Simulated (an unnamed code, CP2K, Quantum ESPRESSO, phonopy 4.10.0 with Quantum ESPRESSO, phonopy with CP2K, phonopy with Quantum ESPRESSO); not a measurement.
## HfSi3 (Fm-3m): what a setting does to phonons from forces

Aim: how the phonons of HfSi3 (Fm-3m) from displaced cells move with one setting.

Main program and level: Quantum ESPRESSO 7.5; DFT LDA, scalar-relativistic, plane waves, JTH PAW pseudopotentials (first level).

The structure was built from a prototype and need not be the compound's stable phase.

### 1. The starting structure

It takes space group Fm-3m (No. 225, cubic). The conventional cell has a = 6.370 Å, b = 6.370 Å, c = 6.370 Å, α = 90.00°, β = 90.00°, γ = 90.00°. Nearest to Hf lie 14 Si at 2.76 to 3.18 Å. Nearest to Si lie 8 Si at 2.76 Å and 6 Hf at 3.18 Å. Nearest to Si lie 4 Hf at 2.76 Å and 4 Si at 2.76 Å. Farther neighbours are not listed.

Structure file:

```cif
data_structure
_symmetry_space_group_name_H-M 'Fm-3m'
_symmetry_Int_Tables_number 225
_cell_length_a 6.3696
_cell_length_b 6.3696
_cell_length_c 6.3696
_cell_angle_alpha 90.000
_cell_angle_beta 90.000
_cell_angle_gamma 90.000
_cell_volume 258.43
loop_
_atom_site_label
_atom_site_type_symbol
_atom_site_symmetry_multiplicity
_atom_site_Wyckoff_symbol
_atom_site_fract_x
_atom_site_fract_y
_atom_site_fract_z
_atom_site_occupancy
Hf1 Hf 4 a 0.00000 0.00000 0.00000 1
Si1 Si 4 b 0.00000 0.50000 0.00000 1
Si2 Si 8 c 0.75000 0.25000 0.75000 1
```

### 2. A first look

A cheap run with smearing and empty bands tells whether the crystal has a gap, which sets the smearing width and the k meshes later on.

This step: DFT LDA, scalar-relativistic, plane waves, PAW; PAW set soft_1 (unnamed code).

input.yaml

```yaml
crystal:
  lattice:
    - [-3.18482397, 0.0, 3.18482397]
    - [0.0, 3.18482397, 3.18482397]
    - [-3.18482397, 3.18482397, 0.0]
  atoms:
    - { symbol: Hf, position: [0.0, 0.0, 0.0] }
    - { symbol: Si, position: [0.5, 0.5, 0.5] }
    - { symbol: Si, position: [0.75, 0.75, 0.75] }
    - { symbol: Si, position: [0.25, 0.25, 0.25] }
kpoints:
  mp_grid: { grid: [6, 6, 6] }
hamiltonian:
  xc: lda
  pseudopotentials: { kind: paw, paw: { folder: soft_1 }, xc_functional: pbe }
scf:
  occupations: { method: gaussian, width: 0.1 }
output:
  forces: true
  stress: true
  eigenvalues: true
```

Launch:

```bash
> dft run input.yaml --threads 4 --pin off --max-ram 9216MiB --backend cpu --events-out ev --progress --plain --runs-dir out
```

Numbers of over 12 decimals in the logs are rounded to 6 here.

The program printed:

```text
Engine: dft, aarch64-unknown-linux-gnu
Pseudopotentials: kind: paw
Pseudopotential: Hf, paw, valence charge 26, recommended cutoff 420 eV (normal), soft_1/Hf.paw
Pseudopotential: Si, paw, valence charge 4, recommended cutoff 420 eV (normal), soft_1/Si.paw
Functional definition: SPW92
  exchange = slater_x
  correlation = pw_c
Crystal: 4 atoms, lattice volume = 64.608 Å³
Basis set: ecut = 420 eV, 1243 PW (Γ)
Bands: 23, of which v1, the nominal top of the filled ones, is band 19 counted from 1 (18 counted from 0)
Symmetry: 48 space group operations
Space group: Fm-3m (ITA 225), of the structure as read, at distance tolerance 4.0e-5 Å
k-points: 16 of 216
Non-local potential: Hf, projectors of the file, l = 0: 3, l = 1: 2, l = 2: 2, l = 3: 3
Non-local potential: Si, projectors of the file, l = 0: 2, l = 1: 2, l = 2: 1
PAW form: soft (Blöchl's): semilocal exchange-correlation on the pseudo side does not see the compensation charge
[...]
E_closure    = -0.000000  (closes the sum)
  Σ components = -17302.473334   (vs F -17302.473334, Δ=0.00e0)
--- Forces (eV/Å), atoms counted from 1 ---
  atom   1  Hf     0.00000000     0.00000000     0.00000000
  atom   2  Si     0.00000000    -0.00000000     0.00000000
  atom   3  Si    -0.00000000    -0.00000000     0.00000000
  atom   4  Si    -0.00000000     0.00000000     0.00000000
  max |Σ_I F_I| component: 3.01e-17 eV/Å
--- Stress (GPa, compression-positive) ---
       -1.999882      -0.000000      -0.000000
       -0.000000      -1.999882      -0.000000
       -0.000000       0.000000      -1.999882
  P = ⅓ Tr σ = -1.9999 GPa (-19.999 kbar)
--- Band table (eV; the first three rows and the last of 16) ---
  k-point 0: bands = [... 15 lower, 9.1212, 11.1919, 11.3652, 11.3652, 11.3652, 12.6208, 12.6208, 15.9558]
  k-point 1: bands = [... 15 lower, 9.4257, 10.8897, 10.8897, 11.3826, 13.7054, 13.7054, 13.8049, 14.4059]
  k-point 2: bands = [... 15 lower, 8.8190, 11.1499, 11.1499, 11.9378, 13.9071, 13.9071, 14.1873, 16.3366]
  k-point 15: bands = [... 15 lower, 9.5626, 11.7980, 11.8352, 13.1796, 13.9377, 15.4482, 16.2157, 16.5576]
[key lines of the parts left out:]
SCF converged after 8 iterations
Free energy (F): -17302.473334 eV
Fermi energy:    13.135551 eV
```

Elapsed: 0.68 s, on 4 threads of Arm Neoverse V1, shared host; peak memory 0.33 GiB.

Worked out from the results:

* pressure: -2.000 GPa
* volume per atom: 16.15 Å³
* gap on the k-mesh: 0 eV

No gap opens on this mesh, so smearing is kept; the start stands at -2.0 GPa.

### 3. The level's own cell, Quantum ESPRESSO LDA

A level has its own equilibrium cell, which is sought here; levels that aren't relaxed below take the first one's cell. Plane waves with JTH PAW potentials: the basis doesn't move with the atoms and converges with the cutoff.

This step: DFT LDA, scalar-relativistic, plane waves, JTH PAW pseudopotentials (Quantum ESPRESSO 7.5).

relax.py

```python
import os
import numpy as np
from ase.io import read, write
from ase.calculators.espresso import Espresso, EspressoProfile
from ase.constraints import FixSymmetry
from ase.optimize import BFGS
from ase.filters import FrechetCellFilter

def calculator(label):
    return Espresso(profile=EspressoProfile(command='mpirun -n 4 pw.x -nk 4', pseudo_dir=os.path.abspath('pseudo')), directory=label,
                    pseudopotentials={'Hf': 'Hf.upf', 'Si': 'Si.upf'}, kpts=(12, 12, 12),
                    input_data=dict(ecutwfc=54.0, ecutrho=270.0, occupations='smearing', smearing='fd', degauss=0.00735, conv_thr=1e-10,
                                    mixing_beta=0.7, electron_maxstep=200, tprnfor=True, tstress=True))

atoms = read('POSCAR')
atoms.set_constraint(FixSymmetry(atoms, symprec=1e-3))
atoms.calc = calculator('relax')
opt = BFGS(FrechetCellFilter(atoms), trajectory='relax.traj')
if not opt.run(fmax=0.002, steps=80):
    raise RuntimeError('relaxation not converged')
print('cell', atoms.cell.cellpar().round(4), 'volume per atom', round(atoms.get_volume() / len(atoms), 4))
```

POSCAR

```
Hf Si
 1.0000000000000000
    -3.1848239700000001    0.0000000000000000    3.1848239700000001
     0.0000000000000000    3.1848239700000001    3.1848239700000001
    -3.1848239700000001    3.1848239700000001    0.0000000000000000
 Hf  Si 
   1   3
Direct
 -0.0000000000000000  0.0000000000000000 -0.0000000000000000
  0.5000000000000000  0.5000000000000000  0.5000000000000000
  0.7499999999999999  0.7499999999999999  0.7500000000000001
  0.2500000000000000  0.2500000000000000  0.2500000000000000
```

Launch:

```bash
> python relax.py
```

The program printed:

```text
[clock times left out]
Step          Energy          fmax
BFGS:    0   -11049.146086        0.153061
BFGS:    1   -11049.147032        0.136480
BFGS:    2   -11049.150634        0.001694
cell [ 4.4814  4.4814  4.4814 60.     60.     60.    ] volume per atom 15.9093
```

The steps of the relaxation:

```tsv
step	energy less that of the first step (eV)	volume (Å³)
1	0.0000	64.61
2	-0.0009	64.50
3	-0.0045	63.64
```

```tsv
conventional cell, symmetrised	before	after	change
a (Å)	6.370	6.338	-0.5 %
b (Å)	6.370	6.338	-0.5 %
c (Å)	6.370	6.338	-0.5 %
volume (Å³/atom)	16.15	15.91	-1.5 %
```

Final coordinates:

```
CELL_PARAMETERS angstrom
-3.16879 0.00000 3.16879
0.00000 3.16879 3.16879
-3.16879 3.16879 0.00000
ATOMIC_POSITIONS crystal
Hf 0.00000 0.00000 0.00000
Si 0.50000 0.50000 0.50000
Si 0.75000 0.75000 0.75000
Si 0.25000 0.25000 0.25000
```

Worked out from the results:

```
volume per atom : 15.91 Å³
```

The cutoff is raised for this step, since the stress converges more slowly than the forces and a low one would shrink the cell.

### 4. Displaced cells, Quantum ESPRESSO LDA (own cell)

At the zone centre all cells move alike, so single atoms of the unit cell are moved, by 0.02 Å along the few directions that symmetry leaves unlike. A plane-wave run of another program serves as the yardstick of the series.

forces.py

```python
import os
import numpy as np
from ase.io import read, write
from ase.calculators.espresso import Espresso, EspressoProfile
from glob import glob

def calculator(label):
    return Espresso(profile=EspressoProfile(command='mpirun -n 4 pw.x -nk 4', pseudo_dir=os.path.abspath('pseudo')), directory=label,
                    pseudopotentials={'Hf': 'Hf.upf', 'Si': 'Si.upf'}, kpts=(12, 12, 12),
                    input_data=dict(ecutwfc=40.0, ecutrho=200.0, occupations='smearing', smearing='fd', degauss=0.00735, conv_thr=1e-10,
                                    mixing_beta=0.7, electron_maxstep=200, tprnfor=True, tstress=False))

forces = []
for name in sorted(glob('POSCAR-*')):
    atoms = read(name, format='vasp')
    atoms.calc = calculator(name.replace('POSCAR', 'disp'))
    forces.append(atoms.get_forces())
    print(name, 'energy', round(atoms.get_potential_energy(), 6), 'eV  largest force', round(float(abs(forces[-1]).max()), 5), 'eV/A', flush=True)
np.save('forces.npy', np.array(forces))
```

POSCAR

```
Hf Si
 1.0000000000000000
    -3.1687938000000013    0.0000000000000000    3.1687938000000004
     0.0000000000000000    3.1687938000000004    3.1687938000000004
    -3.1687938000000013    3.1687938000000004    0.0000000000000000
 Hf  Si 
   1   3
Direct
 -0.0000000000000000  0.0000000000000000 -0.0000000000000000
  0.5000000000000000  0.5000000000000000  0.5000000000000000
  0.7499999999999999  0.7500000000000001  0.7500000000000001
  0.2500000000000000  0.2500000000000000  0.2500000000000000
```

displace.py

```python
import phonopy
from phonopy.interface.calculator import read_crystal_structure, write_supercells_with_displacements

cell, info = read_crystal_structure('POSCAR', interface_mode='vasp')
ph = phonopy.Phonopy(cell, supercell_matrix=[1, 1, 1], primitive_matrix='P')
ph.generate_displacements(distance=0.02)
write_supercells_with_displacements('vasp', ph.supercell, ph.supercells_with_displacements)
ph.save('phonopy_disp.yaml')
print(len(ph.supercells_with_displacements), 'displaced supercells of', len(ph.supercell), 'atoms')
```

Launch:

```bash
> python displace.py
> python forces.py
```

The program printed:

```text
POSCAR-001 energy -11049.134424 eV  largest force 0.05479 eV/A
POSCAR-002 energy -11049.135241 eV  largest force 0.00295 eV/A
POSCAR-003 energy -11049.134715 eV  largest force 0.0343 eV/A
```

The largest force components lie between 0.0029 and 0.055 eV/Å; forces this small want a tight SCF. The forces are taken at 40 Ry, well under the cutoff of the relaxation, so they carry a larger basis error.

### 5. From forces to phonons, Quantum ESPRESSO LDA (own cell)

Forces over shifts give the constants, symmetry fills in the rest, and the drift of the forces is removed so that the acoustic modes vanish at Γ.

phonons.py

```python
import numpy as np
import phonopy

ph = phonopy.load('phonopy_disp.yaml', produce_fc=False, is_nac=False)
f = np.load('forces.npy')
ph.forces = f - f.mean(axis=1, keepdims=True)
ph.produce_force_constants()
ph.symmetrize_force_constants()
ph.run_qpoints([[0, 0, 0]])
print('THz', np.round(ph.qpoints.frequencies[0], 3))
ph.set_irreps([0, 0, 0], degeneracy_tolerance=0.05)
ph.show_irreps()
```

Launch:

```bash
> python phonons.py
```

The program printed:

```text
THz [-1.435 -1.435 -1.435 -0.     0.     0.     4.688  4.688  4.688  5.077
  5.077  5.077]

-------------------------------
  Irreducible representations
-------------------------------
q-point: [0. 0. 0.]
Point group: m-3m
Point group at q-point: m-3m

Original rotation matrices:

     1         2         3         4         5         6
 --------  --------  --------  --------  --------  --------
  1  0  0  -1  0  0   1  1  1  -1 -1 -1   0  1  0   0 -1  0
  0  1  0   0 -1  0   0  0 -1   0  0  1   1  0  0  -1  0  0
  0  0  1   0  0 -1  -1  0  0   1  0  0  -1 -1 -1   1  1  1

     7         8         9        10        11        12
 --------  --------  --------  --------  --------  --------
  0  0 -1   0  0  1   0  0  1   0  0 -1  -1  0  0   1  0  0
  1  1  1  -1 -1 -1  -1 -1 -1   1  1  1   0 -1  0   0  1  0
  0 -1  0   0  1  0   1  0  0  -1  0  0   1  1  1  -1 -1 -1

    13        14        15        16        17        18
 --------  --------  --------  --------  --------  --------
 -1 -1 -1   1  1  1   0 -1  0   0  1  0   0  0  1   0  0 -1
  0  0  1   0  0 -1  -1  0  0   1  0  0   0  1  0   0 -1  0
  0  1  0   0 -1  0   0  0 -1   0  0  1  -1 -1 -1   1  1  1

    19        20        21        22        23        24
 --------  --------  --------  --------  --------  --------
 -1  0  0   1  0  0  -1 -1 -1   1  1  1   0 -1  0   0  1  0
  0  0 -1   0  0  1   1  0  0  -1  0  0   1  1  1  -1 -1 -1
  0 -1  0   0  1  0   0  0  1   0  0 -1  -1  0  0   1  0  0

    25        26        27        28        29        30
 --------  --------  --------  --------  --------  --------
  1  0  0  -1  0  0   1  1  1  -1 -1 -1   0  1  0   0 -1  0
 -1 -1 -1   1  1  1   0 -1  0   0  1  0   0  0  1   0  0 -1
  0  1  0   0 -1  0   0  0 -1   0  0  1   1  0  0  -1  0  0

    31        32        33        34        35        36
 --------  --------  --------  --------  --------  --------
  0  0 -1   0  0  1  -1 -1 -1   1  1  1   0 -1  0   0  1  0
[...]
37        38        39        40        41        42
 --------  --------  --------  --------  --------  --------
[...]
43        44        45        46        47        48
 --------  --------  --------  --------  --------  --------
[...]
Transformation matrix:

-0.500  0.000 -0.500
 0.000  0.500  0.500
 0.500  0.500  0.000

Rotation matrices after transformation matrix:

     E         i        C4        S4       C4^2       sgh
 --------  --------  --------  --------  --------  --------
[...]
C4        S4       C4^2       sgh       C2        sgd
 --------  --------  --------  --------  --------  --------
[...]
C4^2       sgh       C2        sgd       C3        S6
 --------  --------  --------  --------  --------  --------
[...]
C2        sgd       C3        S6        C4        S4
 --------  --------  --------  --------  --------  --------
[...]
C3        S6        C2        sgd       C3        S6
 --------  --------  --------  --------  --------  --------
[...]
C4        S4        C3        S6        C4        S4
 --------  --------  --------  --------  --------  --------
[...]
0  1  0   0 -1  0   0  0  1   0  0 -1   0  0  1   0  0 -1
  1  0  0  -1  0  0   1  0  0  -1  0  0   0 -1  0   0  1  0

    C3        S6        C2        sgd       C3        S6
 --------  --------  --------  --------  --------  --------
  0 -1  0   0  1  0  -1  0  0   1  0  0   0 -1  0   0  1  0
  0  0  1   0  0 -1   0  0  1   0  0 -1   0  0 -1   0  0  1
 -1  0  0   1  0  0   0  1  0   0 -1  0   1  0  0  -1  0  0

    C2        sgd       C3        S6        C4        S4
 --------  --------  --------  --------  --------  --------
 -1  0  0   1  0  0   0  1  0   0 -1  0   1  0  0  -1  0  0
  0  0 -1   0  0  1   0  0 -1   0  0  1   0  0 -1   0  0  1
  0 -1  0   0  1  0  -1  0  0   1  0  0   0  1  0   0 -1  0

Character table:

  1 (  -1.435): T1u
    ( 3,   0.0) ( 3, 180.0) ( 1,   0.0) ( 1, 180.0) ( 1, 180.0) ( 1,   0.0)
    ( 1,   0.0) ( 1, 180.0) ( 1, 180.0) ( 1,   0.0) ( 1, 180.0) ( 1,   0.0)
    ( 1, 180.0) ( 1,   0.0) ( 1, 180.0) ( 1,   0.0) ( 0,   0.0) ( 0,   0.0)
    ( 1, 180.0) ( 1,   0.0) ( 0,   0.0) ( 0,   0.0) ( 1,   0.0) ( 1, 180.0)
    ( 0,   0.0) ( 0,   0.0) ( 1, 180.0) ( 1,   0.0) ( 0,   0.0) ( 0,   0.0)
    ( 1,   0.0) ( 1, 180.0) ( 0,   0.0) ( 0,   0.0) ( 1,   0.0) ( 1, 180.0)
    ( 0,   0.0) ( 0,   0.0) ( 1, 180.0) ( 1,   0.0) ( 0,   0.0) ( 0,   0.0)
    ( 1, 180.0) ( 1,   0.0) ( 0,   0.0) ( 0,   0.0) ( 1,   0.0) ( 1, 180.0)

  4 (  -0.000): T1u
    ( 3,   0.0) ( 3, 180.0) ( 1,   0.0) ( 1, 180.0) ( 1, 180.0) ( 1,   0.0)
    ( 1,   0.0) ( 1, 180.0) ( 1, 180.0) ( 1,   0.0) ( 1, 180.0) ( 1,   0.0)
    ( 1, 180.0) ( 1,   0.0) ( 1, 180.0) ( 1,   0.0) ( 0,   0.0) ( 0,   0.0)
    ( 1, 180.0) ( 1,   0.0) ( 0,   0.0) ( 0,   0.0) ( 1,   0.0) ( 1, 180.0)
    ( 0,   0.0) ( 0,   0.0) ( 1, 180.0) ( 1,   0.0) ( 0,   0.0) ( 0,   0.0)
    ( 1,   0.0) ( 1, 180.0) ( 0,   0.0) ( 0,   0.0) ( 1,   0.0) ( 1, 180.0)
    ( 0,   0.0) ( 0,   0.0) ( 1, 180.0) ( 1,   0.0) ( 0,   0.0) ( 0,   0.0)
    ( 1, 180.0) ( 1,   0.0) ( 0,   0.0) ( 0,   0.0) ( 1,   0.0) ( 1, 180.0)

  7 (   4.688): T1u
[...]
10 (   5.077): T2g
    ( 3,   0.0) ( 3,   0.0) ( 1, 180.0) ( 1, 180.0) ( 1, 180.0) ( 1, 180.0)
    ( 1, 180.0) ( 1, 180.0) ( 1, 180.0) ( 1, 180.0) ( 1,   0.0) ( 1,   0.0)
    ( 1, 180.0) ( 1, 180.0) ( 1,   0.0) ( 1,   0.0) ( 0,   0.0) ( 0,   0.0)
    ( 1,   0.0) ( 1,   0.0) ( 0,   0.0) ( 0,   0.0) ( 1, 180.0) ( 1, 180.0)
    ( 0,   0.0) ( 0,   0.0) ( 1,   0.0) ( 1,   0.0) ( 0,   0.0) ( 0,   0.0)
    ( 1, 180.0) ( 1, 180.0) ( 0,   0.0) ( 0,   0.0) ( 1, 180.0) ( 1, 180.0)
    ( 0,   0.0) ( 0,   0.0) ( 1,   0.0) ( 1,   0.0) ( 0,   0.0) ( 0,   0.0)
    ( 1,   0.0) ( 1,   0.0) ( 0,   0.0) ( 0,   0.0) ( 1, 180.0) ( 1, 180.0)
```

Numbers from this step:

| Property | Result |
| --- | --- |
| highest optical zone-centre mode (no LO-TO term) | 169.3 cm⁻¹ |
| lowest optical zone-centre mode | -47.87 cm⁻¹ |

No LO-TO term; unit eigenvectors of the mass-weighted matrix. The modes at Γ (shares of kinetic energy by element, %) (negative means imaginary):

```tsv
mode	frequency (cm⁻¹)	symmetry	Hf %	Si %
1	-47.9	T1u	7	93
2	-47.9	T1u	7	93
3	-47.9	T1u	7	93
4	0.0	T1u	68	32
5	0.0	T1u	68	32
6	0.0	T1u	68	32
7	156.4	T1u	25	75
8	156.4	T1u	25	75
9	156.4	T1u	25	75
10	169.3	T2g	0	100
11	169.3	T2g	0	100
12	169.3	T2g	0	100
```

Displacements in mode 1 (-47.9 cm⁻¹), the largest set to 1:
```
Hf1  0.00  0.02 -0.11
Si2  0.00 -0.18  1.00
Si3  0.00  0.03 -0.14
Si4  0.00  0.03 -0.14
```

Displacements in mode 10 (169.3 cm⁻¹), the largest set to 1:
```
Hf1  0.00  0.00  0.00
Si2  0.00  0.00  0.00
Si3  0.00  0.24  1.00
Si4  0.00 -0.24 -1.00
```

The lowest optical mode at Γ is imaginary, 48i cm⁻¹.

### 6. Forces on displaced atoms, cutoff 900 Ry

The cutoff sets the plane-wave basis or, with atomic orbitals, the real-space grid on which the energy ripples as atoms move; second derivatives magnify both errors, so it is scanned. Gaussian orbitals (DZVP-MOLOPT-SR-GTH) carry the states and a plane-wave grid the density; both limit the forces.

This step: DFT LDA, Gaussian and plane waves, DZVP-MOLOPT-SR-GTH basis, GTH pseudopotentials (CP2K 2026.2).

forces.py

```python
import os
import numpy as np
from ase.io import read, write
from ase.units import Rydberg
from ase.calculators.cp2k import CP2K
from glob import glob

INP = '''&FORCE_EVAL
 &DFT
  &XC
   &XC_FUNCTIONAL PADE
   &END
  &END
  &MGRID
   REL_CUTOFF 60
  &END
  &QS
   EPS_DEFAULT 1E-12
  &END
  &KPOINTS
   SCHEME MONKHORST-PACK 12 12 12
   GAMMA_CENTERED T
  &END
  &SCF
   EPS_SCF 2E-8
   SCF_GUESS ATOMIC
   ADDED_MOS 8
   &DIAGONALIZATION
   &END
   &MIXING
    METHOD BROYDEN_MIXING
    ALPHA 0.2
    NBUFFER 10
   &END
   &SMEAR
    METHOD FERMI_DIRAC
    ELECTRONIC_TEMPERATURE 1160
   &END
  &END
 &END
&END'''

def calculator(label):
    return CP2K(command='mpirun -n 4 cp2k.psmp -s', label=label, xc=None, basis_set='DZVP-MOLOPT-SR-GTH', basis_set_file='BASIS_MOLOPT',
                potential_file='GTH_POTENTIALS', pseudo_potential='GTH-PADE', cutoff=900 * Rydberg, max_scf=200,
                stress_tensor=False, print_level='MEDIUM', inp=INP)

forces = []
for name in sorted(glob('POSCAR-*')):
    atoms = read(name, format='vasp')
    atoms.calc = calculator(name.replace('POSCAR', 'disp'))
    forces.append(atoms.get_forces())
    print(name, 'energy', round(atoms.get_potential_energy(), 6), 'eV  largest force', round(float(abs(forces[-1]).max()), 5), 'eV/A', flush=True)
    atoms.calc.close()
np.save('forces.npy', np.array(forces))
```

POSCAR is that of step 4.

displace.py is that of step 4.

Launch:

```bash
> python displace.py
> python forces.py
```

The program printed:

```text
POSCAR-001 energy -1671.855343 eV  largest force 0.0424 eV/A
POSCAR-002 energy -1671.855982 eV  largest force 0.00276 eV/A
POSCAR-003 energy -1671.855495 eV  largest force 0.03172 eV/A
```

The largest force components lie between 0.0028 and 0.042 eV/Å; forces this small want a tight SCF.

[end of part 1 of 3]

[Host names and launcher messages were left out of these logs when they were recorded.]

[Logs are printed without paths, hosts, clocks, repeated set-up lines and the standing remarks that a program may print on its own settings, such as how far it seeks lower states.]

[Hosts, paths, dates, database ids (printed as entryN), source tags and the programs' standing remarks are cut or masked in the printed files.]
